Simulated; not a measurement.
# Re (P6_3/mmc, 2 atoms in the cell): zone-centre modes under pressure

Wanted: Grüneisen parameters and pressure coefficients of the modes of Re (P6_3/mmc, 2 atoms in the cell).

Calculated with an electronic-structure code; DFT LDA, scalar-relativistic, plane waves, PAW; PAW set soft_1.

## (1) The structure

The structure is hexagonal, space group P6_3/mmc (No. 194). The conventional cell has a = 2.761 Å, b = 2.761 Å, c = 4.458 Å, α = 90.00°, β = 90.00°, γ = 120.00°. Re has 12 Re at 2.74 to 2.76 Å nearest.

## (2) A rough relaxation first

A rough relaxation comes first, because large forces or stress need no tight tolerances yet.

Contents of input.yaml:

```yaml
crystal:
  lattice:
    - [2.7608, 0.0, 0.0]
    - [-1.3804, 2.3909229348, 0.0]
    - [0.0, 0.0, 4.4582]
  atoms:
    - { symbol: Re, position: [0.33333333, 0.66666667, 0.25] }
    - { symbol: Re, position: [0.66666667, 0.33333333, 0.75] }
kpoints:
  mp_grid: { grid: [9, 9, 4] }
hamiltonian:
  xc: lda
  pseudopotentials: { kind: paw, paw: { folder: soft_1 }, xc_functional: pbe }
scf:
  occupations: { method: gaussian, width: 0.1 }
output:
  forces: true
  stress: true
  eigenvalues: true
relax:
  adjacent_minimum: "off"
  f_tol: 0.05
  max_steps: 80
  cell: { stress_tol: 0.5 }
```

Started as:

```bash
dft run input.yaml --threads 4 --pin off --max-ram 10240MiB --backend cpu --events-out ev --progress --plain --runs-dir out
```

Numbers of over 12 decimals in the logs are rounded to 6 here.

The log of the run:

```text
The last accepted step is kept in <dir> (removed where the run ends without a failure and the disk answers)
Engine: dft, aarch64-unknown-linux-gnu
Pseudopotentials: kind: paw
Pseudopotential: Re, paw, valence charge 15, recommended cutoff 420 eV (normal), soft_1/Re.paw
Functional definition: SPW92
  exchange = slater_x
  correlation = pw_c
Crystal: 2 atoms, lattice volume = 29.428 Å³
[...]
--- Relaxed structure (4 steps of the walk, 3 accepted, 1 SCFs on fresh bases) ---
  F+E_penalty+E_count = -21217.16261550 eV   max|allowed force component| = 1.110e-16 eV/Å   (the final SCF, on the basis selected at the relaxed cell)
  cell:  # Å, volume = 28.6569 Å³
    - [2.737684, 0.0, 0]
    - [-1.368842, 2.370904, 0]
    - [0, 0.0, 4.415014]
  atoms:
    - { symbol: Re, position: [0.333333, 0.666667, 0.25] }
    - { symbol: Re, position: [0.666667, 0.333333, 0.75] }
[key lines of the parts left out:]
SCF converged after 7 iterations
Free energy (F): -21217.162615 eV
Fermi energy:    24.437886 eV
P = ⅓ Tr σ = 0.0563 GPa (0.563 kbar)
```

It took 1.9 s on 4 threads of Arm Neoverse V1, shared host; peak memory 0.29 GiB.

Step by step:

| step | energy less that of the first step (eV) | largest force component (eV/Å) | pressure (GPa) | volume (Å³) |
| --- | --- | --- | --- | --- |
| 1 | 0.0000 | 0.0000 | -10.13 | 29.43 |
| 2 | 0.1514 | 0.0000 | 32.11 | 26.78 |
| 3 | -0.0249 | 0.0000 | -1.20 | 28.75 |
| 4 | -0.0252 | 0.0000 | 0.06 | 28.66 |
| 5* | -0.0249 | 0.0000 | 0.06 | 28.66 |

Relaxation steps marked * repeat the geometry before them on a plane-wave basis chosen anew for their cell, so energy and pressure can jump there. Relaxation step 2 was tried and not accepted.

The run keeps the 24 symmetry operations that it works with, so distortions that break them were not tested.

| conventional cell, symmetrised | before | after | change |
| --- | --- | --- | --- |
| a (Å) | 2.761 | 2.738 | -0.8 % |
| b (Å) | 2.761 | 2.738 | -0.8 % |
| c (Å) | 4.458 | 4.415 | -1.0 % |
| volume (Å³/atom) | 14.71 | 14.33 | -2.6 % |

The relaxed structure:

```
Re
1.0
     2.73768    0.00000    0.00000
    -1.36884    2.37090    0.00000
     0.00000    0.00000    4.41501
Re
2
Direct
  0.33333 0.66667 0.25000
  0.66667 0.33333 0.75000
```

This step gave:

| Quantity | Value |
| --- | --- |
| pressure | 0.05627 GPa |
| volume per atom | 14.33 Å³ |
| gap on the k-mesh | 0 eV |

In this step the volume went from 14.71 to 14.33 Å³/atom.

## (3) Relaxation

Harmonic phonons are second derivatives at a point where the forces vanish, and they are wanted at zero stress, so atoms and cell are relaxed first.

input.yaml, the sections that differ from step 2:

```yaml
crystal:
  lattice:
    - [2.7376836942, 0.0, 0.0]
    - [-1.3688418471, 2.3709036267, 0.0]
    - [0.0, 0.0, 4.4150141889]
  atoms:
    - { symbol: Re, position: [0.3333333333, 0.6666666667, 0.25] }
    - { symbol: Re, position: [0.6666666667, 0.3333333333, 0.75] }
kpoints:
  mp_grid: { grid: [18, 18, 10] }
output:
  forces: true
  stress: true
  eigenvalues: true
  write_density: true
  write_potential: true
  elf: true
  volumetric_format: npy
relax:
  adjacent_minimum: "off"
  f_tol: 0.005
  max_steps: 80
  cell: { stress_tol: 0.05 }
# hamiltonian, scf: as in step 2
```

The log of the run:

```text
[...]
Crystal: 2 atoms, lattice volume = 28.657 Å³
Basis set: ecut = 420 eV, 573 PW (Γ)
Bands: 19, of which v1, the nominal top of the filled ones, is band 15 counted from 1 (14 counted from 0)
Symmetry: 24 space group operations
[...]
k-points: 222 of 3240
[...]
SCF iter   1: F=—  HF=-21217.541744 eV  |F-HF|=—  |Δ(HF+E_count)|=         —  Δρ=5.91e-2  dr2=9.00e-1  ethr=3.10e-3  ⟨swp⟩=4.6  Hψ=16955  notcnv=0
[...]
SCF iter   6: F=-21217.163759 eV  HF=-21217.163759 eV  |F-HF|=3.20e-9  |Δ(HF+E_count)|=   1.13e-8  Δρ=6.97e-6  dr2=9.08e-9  ethr=3.33e-10  ⟨swp⟩=8.1  Hψ=25165  notcnv=0
SCF 1 converged in 6 iterations: F = -21217.163759 eV  dr2 = 9.08e-9
[...]
relax step   1: F+E_penalty+E_count = -21217.16375916 eV  Δ(F+E_penalty+E_count) = +0.000e0 eV  max|allowed force component| = 3.701e-17 eV/Å  Δτ_max = 0.0000 Å  P = +0.132 GPa  Ω = 28.657 Å³  (6 SCF iters, dr2 threshold 1.00e-7 eV, accepted)
Crystal: 2 atoms, lattice volume = 28.687 Å³
[...]
SCF iter   6: F=-21217.163731 eV  HF=-21217.163731 eV  |F-HF|=0.00e0  |Δ(HF+E_count)|=    0.00e0  Δρ=2.38e-8  dr2=3.40e-14  ethr=1.00e-12  ⟨swp⟩=3.7  Hψ=16332  notcnv=0
SCF 2 converged in 6 iterations: F = -21217.163731 eV  dr2 = 3.40e-14
relax step   2: F+E_penalty+E_count = -21217.16373125 eV  Δ(F+E_penalty+E_count) = +2.791e-5 eV  max|allowed force component| = 3.932e-17 eV/Å  Δτ_max = 0.0000 Å  P = -0.289 GPa  Ω = 28.687 Å³  energy of the carried Pulay correction = -1.320e-5 eV  (6 SCF iters, dr2 threshold 1.83e-7 eV, rejected (line search))
Crystal: 2 atoms, lattice volume = 28.666 Å³
[...]
SCF iter   8: F=-21217.163764 eV  HF=-21217.163764 eV  |F-HF|=7.28e-12  |Δ(HF+E_count)|=  7.28e-12  Δρ=3.21e-10  dr2=1.03e-17  ethr=1.00e-12  ⟨swp⟩=2.3  Hψ=11764  notcnv=0
SCF 3 converged in 8 iterations: F = -21217.163764 eV  dr2 = 1.03e-17
relax step   3: F+E_penalty+E_count = -21217.16376442 eV  Δ(F+E_penalty+E_count) = -5.256e-6 eV  max|allowed force component| = 8.327e-17 eV/Å  Δτ_max = 0.0000 Å  P = -0.001 GPa  Ω = 28.666 Å³  energy of the carried Pulay correction = -4.127e-6 eV  (8 SCF iters, accepted)
[...]
SCF iter   1: F=—  HF=-21217.163768 eV  |F-HF|=—  |Δ(HF+E_count)|=         —  Δρ=6.63e-7  dr2=3.15e-11  ethr=1.44e-8  ⟨swp⟩=3.5  Hψ=30152  notcnv=0
eigensolver tolerance schedule: the retry pair's looser diagonalisation over-reported the residual by 136777.72 of it (diagonalisation noise at 1.73 of the residual, at the tolerance the schedule requests for it); recorded, not acted on — ethr = c·dr2/N_el stays at c = 1.0e-1
[...]
SCF iter   2: F=—  HF=-21217.163768 eV  |F-HF|=—  |Δ(HF+E_count)|=   4.08e-7  Δρ=3.71e-7  dr2=1.29e-11  ethr=1.00e-12  ⟨swp⟩=2.9  Hψ=9048  notcnv=0
[...]
SCF iter   7: F=-21217.163768 eV  HF=-21217.163768 eV  |F-HF|=1.09e-11  |Δ(HF+E_count)|=    0.00e0  Δρ=1.60e-9  dr2=5.94e-16  ethr=1.00e-12  ⟨swp⟩=2.0  Hψ=10804  notcnv=0
SCF 4 converged in 7 iterations: F = -21217.163768 eV  dr2 = 5.94e-16
relax step   4: F+E_penalty+E_count = -21217.16376791 eV  Δ(F+E_penalty+E_count) = -3.496e-6 eV  max|allowed force component| = 9.021e-17 eV/Å  Δτ_max = 0.0000 Å  P = -0.001 GPa  Ω = 28.666 Å³  stress off target by 1.20e-3 GPa  SCF on the basis re-selected at this cell (its energy is not comparable with the rows above)  (7 SCF iters)
basis re-selected at this cell: Δ(F+E_penalty+E_count) = -3.496e-6 eV, ΔP = +0.000 GPa vs the last step (what re-selecting the basis moved, of the pressure what is left beyond the Pulay correction that the steps carried, after the strain that the cell walked since its last selection, with what the two solves' SCF thresholds leave and, on support functions, any second-order correction that the steps lacked; it is no m [...]
SCF converged after 7 iterations
Free energy (F): -21217.163768 eV
[...]
Internal energy: -21217.155680 eV  (E = F + TS)
E sigma→0 (E₀):  -21217.159724 eV
Entropy (-TS):   -0.008088 eV (-4.044 meV/atom)
Fermi energy:    24.401482 eV
[...]
--- Stress (GPa, compression-positive) ---
       -0.001197       0.000000       0.000000
        0.000000      -0.001197      -0.000000
        0.000000      -0.000000      -0.000056
  P = ⅓ Tr σ = -0.0008 GPa (-0.008 kbar)
--- Band table (eV; the first three rows and the last of 222) ---
  k-point 0: bands = [... 11 lower, 22.7477, 22.7644, 23.6220, 23.6220, 24.5738, 24.5738, 25.2056, 27.8851]
  k-point 1: bands = [... 11 lower, 22.6835, 22.6900, 23.5420, 23.5420, 24.7533, 24.7533, 24.8419, 27.9030]
  k-point 2: bands = [... 11 lower, 22.5643, 22.5643, 23.3342, 23.3342, 23.9787, 25.2082, 25.2082, 27.9101]
  k-point 221: bands = [... 11 lower, 20.5913, 22.2566, 22.2566, 24.4564, 24.4564, 27.8740, 27.8740, 34.2980]
--- Relaxed structure (3 steps of the walk, 2 accepted, 1 SCFs on fresh bases) ---
[...]
cell:  # Å, volume = 28.6662 Å³
    - [2.737575, 0.0, 0.0]
    - [-1.368787, 2.370809, 0.0]
    - [0.0, 0.0, 4.416803]
  atoms:
    - { symbol: Re, position: [0.333333, 0.666667, 0.25] }
    - { symbol: Re, position: [0.666667, 0.333333, 0.750000] }
```

Wall time 7 s (4 threads); peak memory 0.4 GiB; 26 s of CPU time.

Little changed from the start: no atom moved by 0.005 Å and no cell edge by 0.1 %.

Numbers from this step:

| Item | Value |
| --- | --- |
| pressure | -8.17e-4 GPa |

Valence density in the ac plane at fractional y = 0.333, with atoms of Re within 0.2 Å of it. It is the smooth field of the valence electrons, not physical close to the nuclei.

Ten even steps from '_' (0.3 e/Å³) to '@' (7.1 e/Å³):
```
__________________....______
______________..::----::..__
____________..--++****==::..
__________..--++%%@@@@##==::
..________..==##@@@@@@@@**--
..________..==##@@@@@@@@**--
__________..--**@@@@@@%%++::
____________::==##%%%%**--..
____________..::--====--..__
________________........____
____________________________
____________________________
____________________________
____________________________
____....____________________
__........__________________
....::::....________________
....::::..__________________
__........__________________
____________________________
____________________________
____________________________
____________________________
```
Columns run along a (2.7 Å), rows up along c (4.4 Å). Atoms in or near the plane, at fractional coordinates: Re at (0.67, 0.75).

ELF in the ac plane at fractional y = 0.333, with atoms of Re within 0.2 Å of it. It is the smooth field of the valence electrons, not physical close to the nuclei.

Ten even steps from '_' (0.22) to '@' (0.72):
```
::::----::..____..::....__..
__::----..__..--++****++::__
__..--::....==##@@@@@@@@**::
....::::__::**@@@@@@@@@@@@++
::..::::..--%%@@%%++**@@@@**
::..::::..--%%@@##====%%@@##
....::::__--##@@@@####@@@@**
__..--::__..++%%@@@@@@@@%%==
__..--::..__::++%%%%%%##==..
..::----::..__..--====::..__
::::::::::::..__________....
::........::--::::....::::--
..________..----==----==--::
__________..::--========--..
__..::::......::--==----..__
..--====--..__..::----::..__
::==++++==::__....::::..____
::==++++--::__..::::::..____
..::----::......::----::..__
____......__..::--====--::..
__________..::--========--::
::______..::------::::------
::::..::::::::....____....::
```
Columns run along a (2.7 Å), rows up along c (4.4 Å). Atoms in or near the plane, at fractional coordinates: Re at (0.67, 0.75).

Electrostatic potential energy in the ac plane at fractional y = 0.333, with atoms of Re within 0.2 Å of it. With pseudopotentials it is smooth inside the atoms' cores, unlike the true potential.

Ten even steps from '_' (-51 eV) to '@' (25 eV):
```
@@@@@@@@@@@@@@%%########%%@@
@@@@@@@@@@@@##**======++**%%
%%@@@@@@@@%%++--::....::==**
##@@@@@@%%**==..________::++
##%%@@@@%%**--..________..==
##%%@@@@%%**--__________..==
##@@@@@@%%**--..________::==
%%@@@@@@@@##==::..____..--++
%%@@@@@@@@%%**==--::::--++##
@@@@@@@@@@@@%%##**++++**##%%
@@@@@@@@@@@@@@%%%%%%%%%%@@@@
@@@@@@@@@@@@@@@@@@@@@@@@@@@@
@@@@@@@@@@@@@@@@@@@@@@@@@@@@
%%%%%%%%%%@@@@@@@@@@@@@@@@@@
%%##****##%%@@@@@@@@@@@@@@@@
##**++++**##%%@@@@@@@@@@@@%%
##++++++**##%%@@@@@@@@@@@@%%
##++++++**##%%@@@@@@@@@@@@%%
##********##%%@@@@@@@@@@@@%%
%%######%%%%@@@@@@@@@@@@@@@@
@@%%%%%%@@@@@@@@@@@@@@@@@@@@
@@@@@@@@@@@@@@@@@@@@@@@@@@@@
@@@@@@@@@@@@@@@@@@@@@@@@@@@@
```
Columns run along a (2.7 Å; values clipped at the 3rd and 97th percentile), rows up along c (4.4 Å). Atoms in or near the plane, at fractional coordinates: Re at (0.67, 0.75).

In this step the volume went from 14.33 to 14.33 Å³/atom.

## (4) Tight relaxation

Phonons need small forces and stress, so the relaxation is finished with tight tolerances on 18×18×12 k points.

Contents of input.yaml:

```yaml
crystal:
  lattice:
    - [2.7375745519, 0.0, 0.0]
    - [-1.368787276, 2.3708091067, 0.0]
    - [0.0, 0.0, 4.41680331]
  atoms:
    - { symbol: Re, position: [0.3333333333, 0.6666666667, 0.25] }
    - { symbol: Re, position: [0.6666666667, 0.3333333333, 0.75] }
kpoints:
  mp_grid: { grid: [18, 18, 12] }
hamiltonian:
  xc: lda
  pseudopotentials: { kind: paw, paw: { folder: soft_1 }, xc_functional: pbe }
scf:
  occupations: { method: methfessel_paxton, width: 0.2 }
output:
  forces: true
  stress: true
  eigenvalues: true
relax:
  adjacent_minimum: "off"
  f_tol: 0.001
  max_steps: 60
  cell: { stress_tol: 0.01 }
```

The log of the run:

```text
[...]
Crystal: 2 atoms, lattice volume = 28.666 Å³
Basis set: ecut = 420 eV, 573 PW (Γ)
Bands: 19, of which v1, the nominal top of the filled ones, is band 15 counted from 1 (14 counted from 0)
Symmetry: 24 space group operations
[...]
k-points: 259 of 3888
[...]
k-point 258: bands = [... 11 lower, 20.5957, 22.2615, 22.2615, 24.4623, 24.4623, 27.8802, 27.8802, 34.3050]
--- Relaxed structure (3 steps of the walk, 2 accepted, 1 SCFs on fresh bases) ---
[...]
cell:  # Å, volume = 28.6613 Å³
    - [2.737546, 2.8867261102271294e-11, 0]
    - [-1.368773, 2.370784, 0]
    - [0, 0, 4.416138]
  atoms:
    - { symbol: Re, position: [0.333333, 0.666667, 0.250000] }
    - { symbol: Re, position: [0.666667, 0.333333, 0.75] }
[key lines of the parts left out:]
SCF converged after 4 iterations
Free energy (F): -21217.160351 eV
Fermi energy:    24.405842 eV
P = ⅓ Tr σ = 0.0008 GPa (0.008 kbar)
```

Elapsed: 7.5 s, on 4 threads; peak memory 0.41 GiB.

Little changed from the start: no atom moved by 0.005 Å and no cell edge by 0.1 %.

Numbers from this step:

```yaml
pressure: 8.29e-4 GPa
```

The forces vanish by symmetry and the pressure is 0.001 GPa, within the tolerances set. The cell now holds 14.33 Å³/atom.

## (5) Zone-centre response at rest

Phonons follow from the second derivative of the energy, found here by linear response.

The modes at rest are the reference of the series.

input.yaml, the sections that differ from step 4:

```yaml
crystal:
  lattice:
    - [2.7375461195, 0.0, 0.0]
    - [-1.3687730598, 2.3707844835, 0.0]
    - [0.0, 0.0, 4.4161379212]
  atoms:
    - { symbol: Re, position: [0.3333333333, 0.6666666667, 0.25] }
    - { symbol: Re, position: [0.6666666667, 0.3333333333, 0.75] }
output:
  eigenvalues: true
phonons:
  method: dfpt
# kpoints, hamiltonian, scf: as in step 4
# relax: removed
```

The log of the run:

```text
zone centre: on kpoints.mp_grid the ground state, and the responses unless they are solved on pairs of k-points, stand on 637 of the mesh's 3888 k-points, reduced under 4 symmetry operations, with k and −k counted as one. Each operation leaves every solved displacement unchanged or reverses it
[...]
Crystal: 2 atoms, lattice volume = 28.661 Å³
Basis set: ecut = 420 eV, 573 PW (Γ), exchange–correlation on 40×40×60 points (8 copies of the dense FFT grid, shifted against one another)
Bands: 19, of which v1, the nominal top of the filled ones, is band 15 counted from 1 (14 counted from 0)
Symmetry: 24 space group operations
k-points: 637 of 3888 (irreducible under 4 space group operations, time reversal used)
[...]
SCF iter   1: F=—  HF=-21217.536607 eV  |F-HF|=—  |Δ(HF+E_count)|=         —  Δρ=5.90e-2  dr2=8.98e-1  ethr=3.10e-3  ⟨swp⟩=4.6  Hψ=47943  notcnv=0
[...]
SCF iter   8: F=-21217.160351 eV  HF=-21217.160351 eV  |F-HF|=0.00e0  |Δ(HF+E_count)|=  1.24e-10  S|Δr|=    0.00e0  Δρ=8.80e-8  dr2=7.99e-13  ethr=1.00e-12  ⟨swp⟩=4.0  Hψ=58089  notcnv=0
SCF 1 converged in 8 iterations: F = -21217.160351 eV  dr2 = 7.99e-13
[...]
DFPT response loops at Γ: preconditioner auto → Kerker (q_TF=auto, 2.749 Å⁻¹) (partly filled bands, converged f_vac=0.000); β = 1.00, the filter's whole step (`scf.mixing.beta` (0.50) is not read by the response loops under this deck's `scf.mixing.preconditioner`; to damp them name `kerker` or `kerker_dos`, under which they read `scf.mixing.beta`, and type it under 1.00, their step now; both keys bind the ground state too); Broyden in place of MSR1
SCF converged after 8 iterations
[...]
Free energy (F): -21217.160351 eV
[...]
Internal energy: -21217.161234 eV  (E = F + TS)
E sigma→0 (E₀):  -21217.160572 eV
Entropy (-TS):   0.000884 eV (0.442 meV/atom)
Fermi energy:    24.405842 eV
[...]
--- Band table (eV; the first three rows and the last of 637) ---
  k-point 0: bands = [... 11 lower, 22.7524, 22.7715, 23.6274, 23.6274, 24.5783, 24.5783, 25.2127, 27.8917]
  k-point 1: bands = [... 11 lower, 22.7059, 22.7194, 23.5712, 23.5712, 24.7050, 24.7050, 24.9550, 27.9051]
  k-point 2: bands = [... 11 lower, 22.6074, 22.6074, 23.4188, 23.4188, 24.3029, 25.0396, 25.0396, 27.9216]
  k-point 636: bands = [... 11 lower, 21.0508, 22.2413, 22.2413, 24.2093, 24.2093, 28.5426, 28.5426, 30.9977]
--- Phonons (Γ-DFPT): 2 representative perturbations + reference, on 637 of 3888 k-points (Σ response iterations 5) ---
  k mesh reduced under 4 symmetry operations, with k and −k counted as one. Each operation leaves every solved displacement unchanged or reverses it
  ASR residual: 1.068e-4 → 0.000e0 eV/Å²; symmetrization residual: 6.716e-10 eV/Å²
  ASR residual per site (eV/Å²): 1.07e-4 1.07e-4
  Γ frequencies (cm⁻¹): 0.00 0.00 0.00 97.83 121.05 121.05
  non-analytic LO–TO correction: not included (Born effective charges unavailable; polar crystals: no LO–TO splitting at Γ)
```

Run time: 24 s. Hardware: 4 threads; peak memory 1.2 GiB; 84 s of CPU time.

Numbers from this step:

| Quantity | Value |
| --- | --- |
| sum-rule residual before enforcement | 1.07e-4 eV/Å² |
| point group | 6/mmm |
| highest optical mode at the zone centre (no LO-TO term) | 121.0 cm⁻¹ |
| lowest optical zone-centre mode | 97.83 cm⁻¹ |

Patterns of degenerate modes are one choice out of their space. Modes at Γ:

| mode | frequency (cm⁻¹) | symmetry |
| --- | --- | --- |
| 1 | 0.0 | acoustic |
| 2 | 0.0 | acoustic |
| 3 | 0.0 | acoustic |
| 4 | 97.8 | B1g |
| 5 | 121.0 | E2g |
| 6 | 121.0 | E2g |

Displacements in mode 4 (97.8 cm⁻¹), the largest set to 1:
```
Re1  0.00  0.00  1.00
Re2  0.00  0.00 -1.00
```

Displacements in mode 6 (121.0 cm⁻¹), the largest set to 1:
```
Re1  0.00 -1.00  0.00
Re2  0.00  1.00  0.00
```

Before it was imposed, the acoustic sum rule was missed by 1.1e-4 eV/Å². Small misses are needed for a sound result but don't prove that mesh and cutoff are converged. The lowest optical mode is real, 97.8 cm⁻¹.

(Part 1 of 2 ends here.)

[Logs are printed without paths, hosts, clocks, repeated set-up lines and the standing remarks that a program may print on its own settings, such as how far it seeks lower states.]

[Hosts, paths, dates, database ids (printed as entryN), source tags and the programs' standing remarks are cut or masked in the printed files.]
